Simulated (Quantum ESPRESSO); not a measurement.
## FeCo: orders under a distortion at fixed volume

Aim: follow moments and order energies of FeCo with a distortion at fixed volume.

Method: PBE; plane waves with GBRV 1.5 PBE potentials, no spin-orbit coupling, in Quantum ESPRESSO 7.5.

## 1. Set-up

It takes space group Pm-3m (No. 221, cubic). The conventional cell has a = 2.857 Å, b = 2.857 Å, c = 2.857 Å, α = 90.00°, β = 90.00°, γ = 90.00°. Nearest to Fe lie 8 Co at 2.47 Å. Co has 8 Fe at 2.47 Å nearest. Farther neighbours are not listed.

The lattice constants were typed from memory of published values and not checked against a source.

## 2. Factor along z 0.92, ferro ++

Lengths along Cartesian z scale by the factor and those normal to it by its inverse root. Atoms keep their fractional places. Seeded atoms are those given a starting moment.

pw.in reads:

```
&CONTROL
  calculation = 'scf'
  prefix = 'pwscf'
  outdir = './tmp'
  pseudo_dir = './pseudo'
  disk_io = 'nowf'
  tprnfor = .true.
  tstress = .true.
/
&SYSTEM
  ibrav = 0
  celldm(1) = 8
  nat = 2
  ntyp = 2
  ecutwfc = 40
  ecutrho = 280
  nbnd = 26
  occupations = 'smearing'
  smearing = 'fd'
  degauss = 0.00367493
  nspin = 2
  starting_magnetization(1) = 0.175
  starting_magnetization(2) = 0.1176
/
&ELECTRONS
  conv_thr = 4d-09
  electron_maxstep = 150
  mixing_beta = 0.3
/
ATOMIC_SPECIES
Fe     55.8450 fe_pbe_v1.5.uspp.F.UPF
Co     58.9332 co_pbe_v1.2.uspp.F.UPF
CELL_PARAMETERS alat
   0.7035989890152    0.0000000000000    0.0000000000000
   0.0000000000000    0.7035989890152    0.0000000000000
   0.0000000000000    0.0000000000000    0.6208789668764
ATOMIC_POSITIONS crystal
Fe      0.0000000000    0.0000000000    0.0000000000
Co      0.5000000000    0.5000000000    0.5000000000
K_POINTS automatic
12 12 12 0 0 0
```

Started as:

```bash
OMP_NUM_THREADS=1 mpirun -n 4 pw.x -nk 4 -in pw.in > pw.out
```

The program printed:

```text
Program PWSCF v.7.5 starts

     Message from routine setup:
     using ibrav=0 with symmetry is DISCOURAGED, use correct ibrav instead

     K-points division:     npool     =       4
     Subspace diagonalization in iterative solution of the eigenvalue problem:

     bravais-lattice index     =            0
     lattice parameter (alat)  =       8.0000  a.u.
     unit-cell volume          =     157.3719 (a.u.)^3
     number of atoms/cell      =            2
     number of atomic types    =            2
     number of electrons       =        33.00
     number of Kohn-Sham states=           26
     kinetic-energy cutoff     =      40.0000  Ry
     charge density cutoff     =     280.0000  Ry
     scf convergence threshold =      4.0E-09
     mixing beta               =       0.3000
     number of iterations used =            8  plain     mixing
     Exchange-correlation= SLA  PW   PBE  PBE
                           (   1   4   3   4   0   0   0)

     celldm(1)=   8.000000  celldm(2)=   0.000000  celldm(3)=   0.000000
     celldm(4)=   0.000000  celldm(5)=   0.000000  celldm(6)=   0.000000

     crystal axes: (cart. coord. in units of alat)
               a(1) = (   0.703599   0.000000   0.000000 )
               a(2) = (   0.000000   0.703599   0.000000 )
               a(3) = (   0.000000   0.000000   0.620879 )

     reciprocal axes: (cart. coord. in units 2 pi/alat)
               b(1) = (  1.421264  0.000000  0.000000 )
               b(2) = (  0.000000  1.421264  0.000000 )
               b(3) = (  0.000000  0.000000  1.610620 )

     PseudoPot. # 1 for Fe read from file:
     fe_pbe_v1.5.uspp.F.UPF
     Pseudo is Ultrasoft + core correction, Zval = 16.0

     PseudoPot. # 2 for Co read from file:
     co_pbe_v1.2.uspp.F.UPF
     Pseudo is Ultrasoft + core correction, Zval = 17.0

     atomic species   valence    mass     pseudopotential
     Fe               16.00    55.84500     Fe( 1.00)
     Co               17.00    58.93320     Co( 1.00)

     Starting magnetic structure
     atomic species   magnetization
     Fe              0.175
     Co              0.118

     16 Sym. Ops., with inversion, found

   Cartesian axes

     site n.     atom                  positions (alat units)
         1        Fe     tau(   1) = (   0.0000000   0.0000000   0.0000000  )
         2        Co     tau(   2) = (   0.3517995   0.3517995   0.3104395  )

     number of k points=   196  Fermi-Dirac smearing, width (Ry)=  0.0037

     Number of k-points >= 100: set verbosity='high' to print them.

     Dense  grid:    12331 G-vectors     FFT dimensions: (  30,  30,  27)

     Smooth grid:     5351 G-vectors     FFT dimensions: (  24,  24,  20)

     Check: negative core charge=   -0.000060
     Generating pointlists ...
     new r_m :   0.2419 (alat units)  1.9352 (a.u.) for type    1
     new r_m :   0.2419 (alat units)  1.9352 (a.u.) for type    2

     Initial potential from superposition of free atoms

     starting charge      31.0000, renormalised to      33.0000
     Starting wfcs are   26 randomized atomic wfcs

     Self-consistent Calculation

     iteration #  1     ecut=    40.00 Ry     beta= 0.30
     Davidson diagonalization with overlap
     ethr =  1.00E-02,  avg # of iterations =  3.6

     total energy              =    -540.63505297 Ry
     estimated scf accuracy    <      24.60191564 Ry

     total magnetization       =     1.24 Bohr mag/cell
     absolute magnetization    =     1.27 Bohr mag/cell

     iteration #  2     ecut=    40.00 Ry     beta= 0.30
     Davidson diagonalization with overlap
     ethr =  1.00E-02,  avg # of iterations =  3.0

     total energy              =    -547.31737733 Ry
     estimated scf accuracy    <      37.75471718 Ry

     total magnetization       =     0.75 Bohr mag/cell
     absolute magnetization    =     0.76 Bohr mag/cell

     [... further iterations left out ...]

     iteration # 20     ecut=    40.00 Ry     beta= 0.30
     Davidson diagonalization with overlap
     ethr =  7.96E-10,  avg # of iterations =  1.0

     total energy              =    -548.83950655 Ry
     estimated scf accuracy    <       0.00000005 Ry

     total magnetization       =     4.47 Bohr mag/cell
     absolute magnetization    =     4.77 Bohr mag/cell

     iteration # 21     ecut=    40.00 Ry     beta= 0.30
     Davidson diagonalization with overlap
     ethr =  1.44E-10,  avg # of iterations =  1.2

     Magnetic moment per site  (integrated on atomic sphere of radius R)
     atom   1 (R=0.242)  charge= 14.3787  magn=  2.7897
     atom   2 (R=0.242)  charge= 15.5631  magn=  1.8043

     End of self-consistent calculation

     Number of k-points >= 100: set verbosity='high' to print the bands.

     the Fermi energy is    17.7311 ev

!    total energy              =    -548.83950656 Ry
     estimated scf accuracy    <          3.1E-09 Ry
     smearing contrib. (-TS)   =      -0.00089594 Ry
     internal energy E=F+TS    =    -548.83861061 Ry

     The total energy is F=E-TS. E is the sum of the following terms:
     one-electron contribution =    -278.62936190 Ry
     hartree contribution      =     158.73604927 Ry
     xc contribution           =     -61.91533973 Ry
     ewald contribution        =    -367.02995826 Ry

     total magnetization       =     4.47 Bohr mag/cell
     absolute magnetization    =     4.77 Bohr mag/cell

     convergence has been achieved in  21 iterations

     Forces acting on atoms (cartesian axes, Ry/au):

     atom    1 type  1   force =     0.00000000    0.00000000    0.00000000
     atom    2 type  2   force =     0.00000000    0.00000000    0.00000000

     Total force =     0.000000     Total SCF correction =     0.000000

     Computing stress (Cartesian axis) and pressure

          total   stress  (Ry/bohr**3)                   (kbar)     P=      -22.07
  -0.00049562   0.00000000   0.00000000          -72.91        0.00        0.00
   0.00000000  -0.00049562   0.00000000            0.00      -72.91        0.00
   0.00000000   0.00000000   0.00054110            0.00        0.00       79.60

=------------------------------------------------------------------------------=
   JOB DONE.
=------------------------------------------------------------------------------=
```

Wall time 69 s (4 MPI ranks of Arm Neoverse N1, shared host); peak memory 0.35 GiB.

Spin moment in the atom's sphere by atom:

```tsv
atom	spin moment in the atom's sphere (μB)
Fe1	2.79
Co2	1.80
```

This step gave:

```
smearing term TS       : 0.01219 eV
pressure               : -2.207 GPa
magnetization          : 4.467 μB
absolute magnetization : 4.774 μB
final state            : ferromagnetic
```

## 3. Factor along z 0.92, no spin polarisation

pw.in, as its differences from that of step 2:

```diff
@@ -16,3 +16,3 @@
   ecutrho = 280
-  nbnd = 26
+  nbnd = 24
   occupations = 'smearing'
@@ -20,5 +20,2 @@
   degauss = 0.00367493
-  nspin = 2
-  starting_magnetization(1) = 0.175
-  starting_magnetization(2) = 0.1176
 /
```

The program printed:

```text
     [... lines left out ...]
Program PWSCF v.7.5 starts
     [... lines left out ...]
     number of atoms/cell      =            2
     [... lines left out ...]
     number of electrons       =        33.00
     number of Kohn-Sham states=           24
     kinetic-energy cutoff     =      40.0000  Ry
     charge density cutoff     =     280.0000  Ry
     scf convergence threshold =      4.0E-09
     [... lines left out ...]
     16 Sym. Ops., with inversion, found
     [... lines left out ...]
     number of k points=   196  Fermi-Dirac smearing, width (Ry)=  0.0037
     [... lines left out ...]
     iteration # 21     ecut=    40.00 Ry     beta= 0.30
     [... lines left out ...]
     the Fermi energy is    17.1830 ev
!    total energy              =    -548.75623269 Ry
     estimated scf accuracy    <          1.4E-09 Ry
     smearing contrib. (-TS)   =      -0.00444998 Ry
     [... lines left out ...]
     convergence has been achieved in  21 iterations
     [... lines left out ...]
     Total force =     0.000000     Total SCF correction =     0.000000
     [... lines left out ...]
          total   stress  (Ry/bohr**3)                   (kbar)     P=     -211.78
     [... lines left out ...]
```

The job ended after 32 s (4 MPI ranks; peak memory 0.28 GiB; 2.1 min of CPU time).

This step gave:

```yaml
smearing_term_ts: 0.06055 eV
pressure: -21.18 GPa
final_state: non-magnetic (no spin polarisation)
```

## 4. Factor along z 1.08, ferro ++

pw.in, as its differences from that of step 3:

```diff
@@ -16,3 +16,3 @@
   ecutrho = 280
-  nbnd = 24
+  nbnd = 26
   occupations = 'smearing'
@@ -20,2 +20,5 @@
   degauss = 0.00367493
+  nspin = 2
+  starting_magnetization(1) = 0.175
+  starting_magnetization(2) = 0.1176
 /
@@ -30,5 +33,5 @@
 CELL_PARAMETERS alat
-   0.7035989890152    0.0000000000000    0.0000000000000
-   0.0000000000000    0.7035989890152    0.0000000000000
-   0.0000000000000    0.0000000000000    0.6208789668764
+   0.6493924613408    0.0000000000000    0.0000000000000
+   0.0000000000000    0.6493924613408    0.0000000000000
+   0.0000000000000    0.0000000000000    0.7288579176375
 ATOMIC_POSITIONS crystal
```

The program printed:

```text
     [... lines left out ...]
Program PWSCF v.7.5 starts
     [... lines left out ...]
     number of atoms/cell      =            2
     [... lines left out ...]
     number of electrons       =        33.00
     number of Kohn-Sham states=           26
     kinetic-energy cutoff     =      40.0000  Ry
     charge density cutoff     =     280.0000  Ry
     scf convergence threshold =      4.0E-09
     [... lines left out ...]
     16 Sym. Ops., with inversion, found
     [... lines left out ...]
     number of k points=   196  Fermi-Dirac smearing, width (Ry)=  0.0037
     [... lines left out ...]
     iteration # 21     ecut=    40.00 Ry     beta= 0.30
     [... lines left out ...]
     Magnetic moment per site  (integrated on atomic sphere of radius R)
     atom   1 (R=0.242)  charge= 14.3706  magn=  2.8077
     atom   2 (R=0.242)  charge= 15.5574  magn=  1.8280
     [... lines left out ...]
     the Fermi energy is    17.7554 ev
!    total energy              =    -548.84198940 Ry
     estimated scf accuracy    <          2.6E-09 Ry
     smearing contrib. (-TS)   =      -0.00089508 Ry
     [... lines left out ...]
     total magnetization       =     4.51 Bohr mag/cell
     absolute magnetization    =     4.81 Bohr mag/cell
     convergence has been achieved in  21 iterations
     [... lines left out ...]
     Total force =     0.000000     Total SCF correction =     0.000000
     [... lines left out ...]
          total   stress  (Ry/bohr**3)                   (kbar)     P=      -23.14
     [... lines left out ...]
```

It took 78 s on 4 MPI ranks; peak memory 0.35 GiB; 5.2 min of CPU time.

This step gave:

* smearing term TS: 0.01218 eV
* pressure: -2.314 GPa
* magnetization: 4.511 μB
* absolute magnetization: 4.813 μB
* final state: ferromagnetic
* largest moment: 2.808 μB

## 5. The series

The runs not shown differ from these in the moved quantity alone.

States, by row:

```tsv
tetragonal	ferro ++	no spin polarisation
0.92	ferromagnetic	non-magnetic
0.95	ferromagnetic	non-magnetic
0.98	ferromagnetic	non-magnetic
1	ferromagnetic	non-magnetic
1.02	ferromagnetic	non-magnetic
1.05	ferromagnetic	non-magnetic
1.08	ferromagnetic	non-magnetic
```

Table of largest site moment, ferro ++ by tetragonal:

```tsv
tetragonal (factor)	largest site moment, ferro ++ (μB)
0.9200	2.79
0.9500	2.82
0.9800	2.84
1.0000	2.84
1.0200	2.84
1.0500	2.83
1.0800	2.81
```

Energy less that of the parallel start, no spin polarisation against tetragonal:

```tsv
tetragonal (factor)	energy less that of the parallel start, no spin polarisation (meV a seeded atom)
0.9200	566
0.9500	616
0.9800	650
1.0000	657
1.0200	650
1.0500	615
1.0800	560
```

Table of energy over the lowest by tetragonal; values in meV an atom:

```tsv
tetragonal (factor)	ferro ++	no spin polarisation
0.9200	49.3	616
0.9500	20.1	636
0.9800	3.23	653
1.0000	0	657
1.0200	2.85	653
1.0500	14.6	629
1.0800	32.4	592
```

## 6. What came out

* moment, parallel start: 2.79 to 2.84 μB
* states met from these starts: ferromagnetic

What this shows: The moment of the parallel start goes from 2.79 μB at 0.92 to 2.81 μB at 1.08, by way of 2.84 μB. The net moment of the cell goes from 4.47 to 4.51 μB. The radius of the spheres follows the nearest distance, so part of the change of the site moments is the spheres'. Only a parallel start was run beside the spinless one, so opposed or spiral orders, which may lie lower, are not probed.

[Logs and program files are shortened in this print: banners, set-up blocks, solver, clock and traceback lines can be left out without a mark of their own.]

[Logs are printed without paths, hosts, clocks, repeated set-up lines and the standing remarks that a program may print on its own settings, such as how far it seeks lower states.]

[Hosts, paths, dates, database ids (printed as entryN), source tags and the programs' standing remarks are cut or masked in the printed files.]

[Where a cell is said to come from a database of computed structures, the database is the Materials Project.]
